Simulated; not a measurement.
# What other settings do to the phonons of (SrO)3(LiCl)1 [001] superlattice, started as rocksalt type

Which inputs matter for the phonons of (SrO)3(LiCl)1 [001] superlattice, started as rocksalt type, and which break the run?

Program: an electronic-structure code. Level of theory: DFT PBE, scalar-relativistic, plane waves, PAW. Results are calculated unless marked as measured.

The structure was built from a prototype and need not be the compound's stable phase.

## 1. Set-up

Symmetry: P4/mmm, No. 123, tetragonal system. The conventional cell has a = 3.620 Å, b = 3.620 Å, c = 11.161 Å, α = 90.00°, β = 90.00°, γ = 90.00°. Nearest to Cl lie 4 Li at 2.56 Å and 2 Sr at 2.99 Å. Nearest to Li lie 4 Cl at 2.56 Å. O has 5 Sr at 2.56 to 2.58 Å nearest. O has 6 Sr at 2.56 to 2.59 Å nearest. Sr has 5 O at 2.56 to 2.59 Å and 1 Cl at 2.99 Å nearest. Nearest to Sr lie 6 O at 2.56 to 2.58 Å. Farther neighbours and most contacts between anions are not listed.

As a file:

```cif
data_structure
_symmetry_space_group_name_H-M 'P4/mmm'
_symmetry_Int_Tables_number 123
_cell_length_a 3.6200
_cell_length_b 3.6200
_cell_length_c 11.1615
_cell_angle_alpha 90.000
_cell_angle_beta 90.000
_cell_angle_gamma 90.000
_cell_volume 146.26
loop_
_atom_site_label
_atom_site_type_symbol
_atom_site_symmetry_multiplicity
_atom_site_Wyckoff_symbol
_atom_site_fract_x
_atom_site_fract_y
_atom_site_fract_z
_atom_site_occupancy
Cl1 Cl 1 b 0.00000 0.00000 0.50000 1
Li1 Li 1 d 0.50000 0.50000 0.50000 1
O1 O 2 h 0.50000 0.50000 0.76859 1
O2 O 1 a 0.00000 0.00000 0.00000 1
Sr1 Sr 2 g 0.00000 0.00000 0.76822 1
Sr2 Sr 1 c 0.50000 0.50000 0.00000 1
```

## 2. Zone-centre response

The cell comes from relaxations at this level that are not shown. The zone centre is the only wavevector solved here; it holds the modes that light can see, as far as symmetry allows. The response to a homogeneous field gives the Born charges and the dielectric tensor, and its change with displacement the Raman tensors.

input.yaml

```yaml
crystal:
  lattice:
    - [2.5597257595, 2.5597257595, 0.0]
    - [-2.5597257595, 2.5597257595, 0.0]
    - [0.0, 0.0, 11.1614565579]
  atoms:
    - { symbol: Cl, position: [0.0, 0.0, 0.75] }
    - { symbol: Li, position: [0.5, 0.5, 0.75] }
    - { symbol: O, position: [0.5, 0.5, 0.0185892089] }
    - { symbol: O, position: [0.0, 0.0, 0.25] }
    - { symbol: O, position: [0.5, 0.5, 0.4814107911] }
    - { symbol: Sr, position: [0.0, 0.0, 0.0182204084] }
    - { symbol: Sr, position: [0.5, 0.5, 0.25] }
    - { symbol: Sr, position: [0.0, 0.0, 0.4817795916] }
kpoints:
  mp_grid: { grid: [8, 8, 2] }
hamiltonian:
  xc: pbe
scf:
  occupations: { method: fixed }
output:
  eigenvalues: true
phonons:
  method: dfpt
  dielectric: true
  rigid_motions: translations
  raman: true
```

Command:

```console
dft run input.yaml --threads 8 --pin off --max-ram 14336MiB --backend cpu --events-out ev --progress --plain --runs-dir out
```

Numbers of over 12 decimals in the logs are rounded to 6 here.

Output:

```text
Engine: dft, x86_64-unknown-linux-gnu
Pseudopotentials: kind: paw
Pseudopotential: Cl, paw, valence charge 7, recommended cutoff 420 eV (normal), Cl.paw
Pseudopotential: Li, paw, valence charge 3, recommended cutoff 420 eV (normal), Li.paw
Pseudopotential: O, paw, valence charge 6, recommended cutoff 420 eV (normal), O.paw
Pseudopotential: Sr, paw, valence charge 10, recommended cutoff 420 eV (normal), Sr.paw
Functional definition: PBE
  parameter kappa = 0.804
  parameter beta = 0.066725
  exchange = pbe_x(kappa = kappa, mu = beta*pi^2/3)
  correlation = pbe_c(beta = beta)
Crystal: 8 atoms, lattice volume = 146.264 Å³
Basis set: ecut = 420 eV, 2829 PW (Γ), exchange–correlation on 50×50×160 points (8 copies of the dense FFT grid, shifted against one another)
Bands: 37, of which v1, the nominal top of the filled ones, is band 29 counted from 1 (28 counted from 0)
Symmetry: 16 space group operations
k-points: 42 of 128 (irreducible under 2 space group operations, time reversal used)
Non-local potential: Cl, projectors of the file, l = 0: 2, l = 1: 2, l = 2: 2
Non-local potential: Li, projectors of the file, l = 0: 3, l = 1: 2, l = 2: 1
Non-local potential: O, projectors of the file, l = 0: 2, l = 1: 2, l = 2: 1
Non-local potential: Sr, projectors of the file, l = 0: 3, l = 1: 2, l = 2: 2
PAW form: soft (Blöchl's): semilocal exchange-correlation on the pseudo side does not see the compensation charge
PAW one-centre angular grid: Cl, 110 points (default); XC on 64 Gauss nodes
PAW one-centre angular grid: Li, 110 points (default); XC on 64 Gauss nodes
PAW one-centre angular grid: O, 110 points (default); XC on 64 Gauss nodes
PAW one-centre angular grid: Sr, 110 points (default); XC on 64 Gauss nodes
Initial density: superposition of atomic densities (neutral atoms: chi_scale 0, normalization atom), corrected by the library's trained network
Initial wavefunctions: pseudopotential atomic-orbital guess
Functional: x = pbe(κ = 0.804, μ = 0.219515), c = pbe(β = 0.066725)
SCF iter   1: F=—  HF=-13631.184110 eV  |F-HF|=—  |Δ(HF+E_count)|=         —  Δρ=1.58e-3  dr2=2.44e-2  ethr=1.77e-3  ⟨swp⟩=6.0  Hψ=7286  notcnv=0  defer=209
preconditioner: auto → Resta (q_TF=auto, 2.339 Å⁻¹)  ε∞=3.3  [insulator: Δε(μ)=3.025 eV  Ē_g=14.199 eV  n_scr=28 (ndim 8)  ℏωp=21.7 eV  f_vac=0.005  ε∞_Penn≈3.3]
SCF iter   2: F=—  HF=-13631.179084 eV  |F-HF|=—  |Δ(HF+E_count)|=   5.03e-3  Δρ=9.11e-4  dr2=4.31e-3  ethr=4.21e-5  ⟨swp⟩=3.2  Hψ=2822  notcnv=0  defer=251
SCF iter   3: F=—  HF=-13631.178302 eV  |F-HF|=—  |Δ(HF+E_count)|=   7.81e-4  Δρ=8.01e-4  dr2=1.29e-3  ethr=7.44e-6  ⟨swp⟩=3.5  Hψ=2687  notcnv=0  defer=252
SCF iter   4: F=—  HF=-13631.178044 eV  |F-HF|=—  |Δ(HF+E_count)|=   2.58e-4  Δρ=2.49e-4  dr2=1.16e-4  ethr=2.23e-6  ⟨swp⟩=2.4  Hψ=2210  notcnv=0  defer=252
SCF iter   5: F=—  HF=-13631.178026 eV  |F-HF|=—  |Δ(HF+E_count)|=   1.78e-5  Δρ=5.00e-5  dr2=3.43e-6  ethr=2.00e-7  ⟨swp⟩=2.2  Hψ=2440  notcnv=0  defer=248
SCF iter   6: F=—  HF=-13631.178022 eV  |F-HF|=—  |Δ(HF+E_count)|=   4.59e-6  Δρ=1.41e-5  dr2=3.28e-7  ethr=5.92e-9  ⟨swp⟩=2.0  Hψ=2616  notcnv=0  defer=220
SCF iter   7: F=—  HF=-13631.178022 eV  |F-HF|=—  |Δ(HF+E_count)|=   2.17e-7  Δρ=2.85e-6  dr2=1.17e-8  ethr=5.65e-10  ⟨swp⟩=2.0  Hψ=2362  notcnv=0  defer=220
SCF iter   8: F=—  HF=-13631.178022 eV  |F-HF|=—  |Δ(HF+E_count)|=   1.21e-8  Δρ=6.36e-7  dr2=4.97e-10  ethr=2.02e-11  ⟨swp⟩=2.0  Hψ=2481  notcnv=0  defer=220
SCF iter   9: F=-13631.178022 eV  HF=-13631.178022 eV  |F-HF|=0.00e0  |Δ(HF+E_count)|=  8.89e-10  Δρ=1.59e-7  dr2=3.27e-11  ethr=1.00e-12  ⟨swp⟩=19.1  Hψ=13134  notcnv=0
SCF 1 converged in 9 iterations: F = -13631.178022 eV  dr2 = 3.27e-11
  greatest PAW one-centre occupation: 1.000 electrons in one spin orbital (limit 2), on the Li atom at site 1 (counted from 0), in its partial waves of l = 0
DFPT response loops at Γ: preconditioner auto → Resta (q_TF=auto, 2.339 Å⁻¹)  ε∞=4.4 (no band partly filled); β = 1.00, the filter's whole step (`scf.mixing.beta` (0.50) is not read by the response loops at its default; to damp them type it under 1.00, their step now; it binds the ground state too); Broyden in place of MSR1
── the response to a field inside a basis, on 10×10×4 k-points: an SCF that follows is theirs, and a resumed run solves both again ──
Bands: 30, of which v1, the nominal top of the filled ones, is band 29 counted from 1 (28 counted from 0)
k-points: 30 of 400
Initial density: handed on by an earlier stage of this run
Initial wavefunctions: pseudopotential atomic-orbital guess (no wavefunctions were taken with the density)
Eigensolver: Dense (30 Hₖ)
SCF iter   1: F=—  HF=-13631.096507 eV  |F-HF|=—  |Δ(HF+E_count)|=         —  Δρ=3.86e-4  dr2=6.06e-5  ethr=1.00e-1
preconditioner: auto → Resta (q_TF=auto, 2.339 Å⁻¹)  ε∞=3.9  [insulator: Δε(μ)=3.280 eV  Ē_g=12.760 eV  n_scr=28 (ndim 8)  ℏωp=21.7 eV  f_vac=0.004  ε∞_Penn≈3.9]
SCF iter   2: F=—  HF=-13631.096537 eV  |F-HF|=—  |Δ(HF+E_count)|=   3.01e-5  Δρ=1.87e-4  dr2=2.41e-5  ethr=1.04e-7
SCF iter   3: F=—  HF=-13631.096547 eV  |F-HF|=—  |Δ(HF+E_count)|=   9.79e-6  Δρ=1.06e-4  dr2=5.17e-6  ethr=4.15e-8
SCF iter   4: F=—  HF=-13631.096550 eV  |F-HF|=—  |Δ(HF+E_count)|=   3.46e-6  Δρ=1.06e-5  dr2=1.25e-7  ethr=8.91e-9
SCF iter   5: F=—  HF=-13631.096550 eV  |F-HF|=—  |Δ(HF+E_count)|=   6.24e-8  Δρ=8.40e-6  dr2=8.74e-8  ethr=2.16e-10
SCF iter   6: F=—  HF=-13631.096550 eV  |F-HF|=—  |Δ(HF+E_count)|=   6.45e-9  Δρ=1.76e-6  dr2=3.05e-9  ethr=1.51e-10
SCF iter   7: F=—  HF=-13631.096550 eV  |F-HF|=—  |Δ(HF+E_count)|=   4.82e-9  Δρ=3.14e-7  dr2=1.24e-10  ethr=5.26e-12
SCF iter   8: F=-13631.096550 eV  HF=-13631.096550 eV  |F-HF|=1.09e-11  |Δ(HF+E_count)|=  2.67e-10  Δρ=5.11e-8  dr2=4.28e-12  ethr=1.00e-12
SCF 1 converged in 8 iterations: F = -13631.096550 eV  dr2 = 4.28e-12
DFPT response loops at Γ: preconditioner auto → Resta (q_TF=auto, 2.339 Å⁻¹)  ε∞=4.3 (no band partly filled); β = 1.00, the filter's whole step (`scf.mixing.beta` (0.50) is not read by the response loops at its default; to damp them type it under 1.00, their step now; it binds the ground state too); Broyden in place of MSR1
DFPT response loops at Γ: mixed as the last ones told, above
SCF converged after 9 iterations
Free energy (F): -13631.178022 eV
Harris-Foulkes:  -13631.178022 eV  (|F-HF|=0.00e0)
Internal energy: -13631.178022 eV  (E = F + TS)
E sigma→0 (E₀):  -13631.178022 eV
Fermi energy:    6.437133 eV
--- Per-component energies (eV) ---
  E_band       = -339.953157
  E_kinetic    = 1449.426677
  E_local      = -3770.758548  (includes V_loc(G=0)·N_el)
  E_nonlocal   = 745.362957
[...]
ASR residual per site (eV/Å²): 7.94e-5 4.93e-4 2.03e-4 1.43e-4 2.03e-4 8.74e-5 1.37e-4 8.74e-5
  Γ frequencies (cm⁻¹): -210.32 0.00 0.00 0.00 69.33 69.33 74.81 74.81 113.64 113.64 124.24 158.50 194.29 203.02 203.02 223.29 223.29 224.92 224.92 247.21 247.21 282.16 339.90 349.62
  ε∞ (high-frequency dielectric tensor):
        3.523400     0.000000     0.000000
        0.000000     3.523400     0.000000
        0.000000     0.000000     3.573756
  softest optical mode at Γ: -210.32 cm⁻¹; the repairs (sum rule, projections) moved no ω² at Γ by more than (4.56 cm⁻¹)²
  Born effective charges Z* (e; rows j = field, columns β = displacement):
    site 0:
        -1.17229    0.00000   -0.00000
         0.00000   -1.17229    0.00000
         0.00000    0.00000   -1.37471
    site 1:
         1.22724   -0.00000   -0.00000
        -0.00000    1.22724    0.00000
         0.00000    0.00000    1.23344
    site 2:
        -2.54453    0.00000   -0.00000
         0.00000   -2.54453    0.00000
        -0.00000    0.00000   -2.04266
    site 3:
        -2.42202   -0.00000   -0.00000
         0.00000   -2.42202    0.00000
         0.00000    0.00000   -2.17394
    site 4:
        -2.54453    0.00000   -0.00000
        -0.00000   -2.54453    0.00000
         0.00000   -0.00000   -2.04266
    site 5:
         2.50244   -0.00000   -0.00000
         0.00000    2.50244   -0.00000
         0.00000   -0.00000    2.11574
    site 6:
         2.45126   -0.00000   -0.00000
         0.00000    2.45126    0.00000
         0.00000    0.00000    2.16904
    site 7:
         2.50244   -0.00000    0.00000
         0.00000    2.50244    0.00000
         0.00000    0.00000    2.11574
  Z* charge neutrality: 1.633e-2 e pre-enforcement
  solved inside a basis spanned on kpoints, on 10×10×4 k-points: ε∞ is read to err by 1.6e-2, Z* by 1.4e-2 e (field_mesh: kpoints solves on kpoints); Z* is corrected for what the basis lacks
  Raman tensors (in the event stream and the table raman_tensors.tsv): an entry may err by 1.3e-1 Å², one of the second-order susceptibility by 4.1e-19 pm/V (basis, points and sum rule); their sum over the sites missed zero by 2.220e-16 Å² ahead of its enforcement
  optical modes at Γ without the LO–TO term, one row a degenerate level:
      ω (cm⁻¹)  modes    IR ((D/Å)²/amu)  static Raman (Å⁴/amu)  depolarisation
       -210.32      1            15.7365                 0.0000               —
         69.33      2             1.4509                 0.0000               —
         74.81      2             0.0000                 0.0030           0.750
        113.64      2             0.0755                 0.0000               —
        124.24      1             0.0000                 4.4333           0.013
        158.50      1             0.6882                 0.0000               —
        194.29      1             5.6080                 0.0000               —
        203.02      2             1.3637                 0.0000               —
        223.29      2             0.0000                 0.0900           0.750
        224.92      2            70.0303                 0.0000               —
        247.21      2             2.9060                 0.0000               —
        282.16      1             1.6699                 0.0000               —
        339.90      1             0.0000                50.1126           0.437
        349.62      1             5.0293                 0.0000               —
  optical modes at Γ + LO–TO along q̂ = [1.0000, 0.0000, 0.0000]:
      ω (cm⁻¹)  modes    IR ((D/Å)²/amu)  static Raman (Å⁴/amu)  depolarisation
       -210.32      1            15.7365                 0.0000               —
         69.33      1             0.7255                 0.0000               —
         74.06      1             0.0367                 0.0000               —
         74.81      2             0.0000                 0.0030           0.750
        113.64      1             0.0377                 0.0000               —
        113.78      1             0.0017                 0.0000               —
        124.24      1             0.0000                 4.4333           0.013
        158.50      1             0.6882                 0.0000               —
        194.29      1             5.6080                 0.0000               —
        203.02      1             0.6818                 0.0000               —
        203.43      1             0.0023                 0.0000               —
        223.29      2             0.0000                 0.0900           0.750
        224.92      1            35.0151                 0.0000               —
        246.31      1             0.0075                 0.0000               —
        247.21      1             1.4530                 0.0000               —
        282.16      1             1.6699                 0.0000               —
        339.90      1             0.0000                50.1126           0.437
        349.62      1             5.0293                 0.0000               —
        455.04      1            37.8649                 0.0000               —
  optical modes at Γ + LO–TO along q̂ = [0.0000, 1.0000, 0.0000]:
      ω (cm⁻¹)  modes    IR ((D/Å)²/amu)  static Raman (Å⁴/amu)  depolarisation
       -210.32      1            15.7365                 0.0000               —
         69.33      1             0.7255                 0.0000               —
         74.06      1             0.0367                 0.0000               —
         74.81      2             0.0000                 0.0030           0.750
        113.64      1             0.0377                 0.0000               —
        113.78      1             0.0017                 0.0000               —
        124.24      1             0.0000                 4.4333           0.013
        158.50      1             0.6882                 0.0000               —
        194.29      1             5.6080                 0.0000               —
        203.02      1             0.6818                 0.0000               —
        203.43      1             0.0023                 0.0000               —
        223.29      2             0.0000                 0.0900           0.750
        224.92      1            35.0151                 0.0000               —
        246.31      1             0.0075                 0.0000               —
        247.21      1             1.4530                 0.0000               —
        282.16      1             1.6699                 0.0000               —
        339.90      1             0.0000                50.1126           0.437
        349.62      1             5.0293                 0.0000               —
        455.04      1            37.8649                 0.0000               —
  optical modes at Γ + LO–TO along q̂ = [0.0000, 0.0000, 1.0000]:
      ω (cm⁻¹)  modes    IR ((D/Å)²/amu)  static Raman (Å⁴/amu)  depolarisation
        -93.49      1             3.7094                 0.0000               —
         69.33      2             1.4509                 0.0000               —
         74.81      2             0.0000                 0.0030           0.750
        113.64      2             0.0755                 0.0000               —
        124.24      1             0.0000                 4.4333           0.013
        162.11      1             0.1071                 0.0000               —
        203.02      2             1.3637                 0.0000               —
        223.29      2             0.0000                 0.0900           0.750
        224.92      2            70.0303                 0.0000               —
        246.22      1             3.2207                 0.0000               —
        247.21      2             2.9060                 0.0000               —
        299.64      1             2.4987                 0.0000               —
        339.90      1             0.0000                50.1126           0.437
        412.04      1            19.1960                 0.0000               —
```

Wall time 83 s (8 threads of Intel Xeon 6975P-C (Granite Rapids), shared host); peak memory 2.9 GiB.

Numbers from this step:

```yaml
gap_on_the_k_mesh: 3.086 eV
volume_per_atom: 18.28 Å³
sum_rule_residual_before_enforcement: 4.93e-4 eV/Å²
miss_of_the_charge_sum_rule: 0.01633 e
estimated_error_of_the_dielectric_tensor: 0.01641
estimated_error_of_the_born_charges: 0.01372 e
point_group: 4/mmm
highest_optical_mode_at_the_zone_centre_no_lo_to_term: 349.6 cm⁻¹
lowest_optical_zone_centre_mode: -210.3 cm⁻¹
mean_high_frequency_dielectric_constant: 3.540
largest_born_charge_third_of_the_trace: -2.377 e
top_of_the_zone_centre_spectrum_with_the_field: 455.0 cm⁻¹
```

Without the LO-TO term. Patterns of degenerate modes are one choice out of their space. The modes at Γ (shares of kinetic energy by element, %) (negative means imaginary):

| mode | frequency (cm⁻¹) | symmetry | Cl % | Li % | O % | Sr % |
| --- | --- | --- | --- | --- | --- | --- |
| 1 | -210.3 | A2u | 0 | 76 | 24 | 0 |
| 2 | 0.0 | acoustic | 10 | 2 | 14 | 74 |
| 3 | 0.0 | acoustic | 10 | 2 | 14 | 74 |
| 4 | 0.0 | acoustic | 10 | 2 | 14 | 74 |
| 5 | 69.3 | Eu | 82 | 5 | 1 | 13 |
| 6 | 69.3 | Eu | 82 | 5 | 1 | 13 |
| 7 | 74.8 | Eg | 0 | 0 | 9 | 91 |
| 8 | 74.8 | Eg | 0 | 0 | 9 | 91 |
| 9 | 113.6 | Eu | 1 | 0 | 5 | 93 |
| 10 | 113.6 | Eu | 1 | 0 | 5 | 93 |
| 11 | 124.2 | A1g | 0 | 0 | 15 | 85 |
| 12 | 158.5 | A2u | 22 | 0 | 5 | 72 |
| 13 | 194.3 | A2u | 55 | 1 | 6 | 38 |
| 14 | 203.0 | Eu | 6 | 63 | 24 | 6 |
| 15 | 203.0 | Eu | 6 | 63 | 24 | 6 |
| 16 | 223.3 | Eg | 0 | 0 | 91 | 9 |
| 17 | 223.3 | Eg | 0 | 0 | 91 | 9 |
| 18 | 224.9 | Eu | 0 | 29 | 63 | 7 |
| 19 | 224.9 | Eu | 0 | 29 | 63 | 7 |
| 20 | 247.2 | Eu | 0 | 1 | 93 | 6 |
| 21 | 247.2 | Eu | 0 | 1 | 93 | 6 |
| 22 | 282.2 | A2u | 8 | 17 | 70 | 4 |
| 23 | 339.9 | A1g | 0 | 0 | 85 | 15 |
| 24 | 349.6 | A2u | 4 | 4 | 81 | 10 |

Displacements in mode 1 (-210.3 cm⁻¹), the largest set to 1:
```
Cl1  0.00  0.00  0.03
Li2  0.00  0.00  1.00
O3   0.00  0.00 -0.25
O4   0.00  0.00 -0.11
O5   0.00  0.00 -0.25
Sr6  0.00  0.00  0.01
Sr7  0.00  0.00  0.01
Sr8  0.00  0.00  0.01
```

Displacements in mode 13 (194.3 cm⁻¹), the largest set to 1:
```
Cl1  0.00  0.00  1.00
Li2  0.00  0.00  0.22
O3   0.00  0.00  0.19
O4   0.00  0.00  0.39
O5   0.00  0.00  0.19
Sr6  0.00  0.00 -0.36
Sr7  0.00  0.00  0.15
Sr8  0.00  0.00 -0.36
```

Before it was imposed, the acoustic sum rule was missed by 4.9e-4 eV/Å² and the charge sum rule by 0.016 e. Small misses are needed for a sound result but don't prove that mesh and cutoff are converged. The lowest optical mode is imaginary, 210.3i cm⁻¹, so the energy falls along it.

[end of part 1 of 2]

[Logs are printed without paths, hosts, clocks, repeated set-up lines and the standing remarks that a program may print on its own settings, such as how far it seeks lower states.]

[Hosts, paths, dates, database ids (printed as entryN), source tags and the programs' standing remarks are cut or masked in the printed files.]
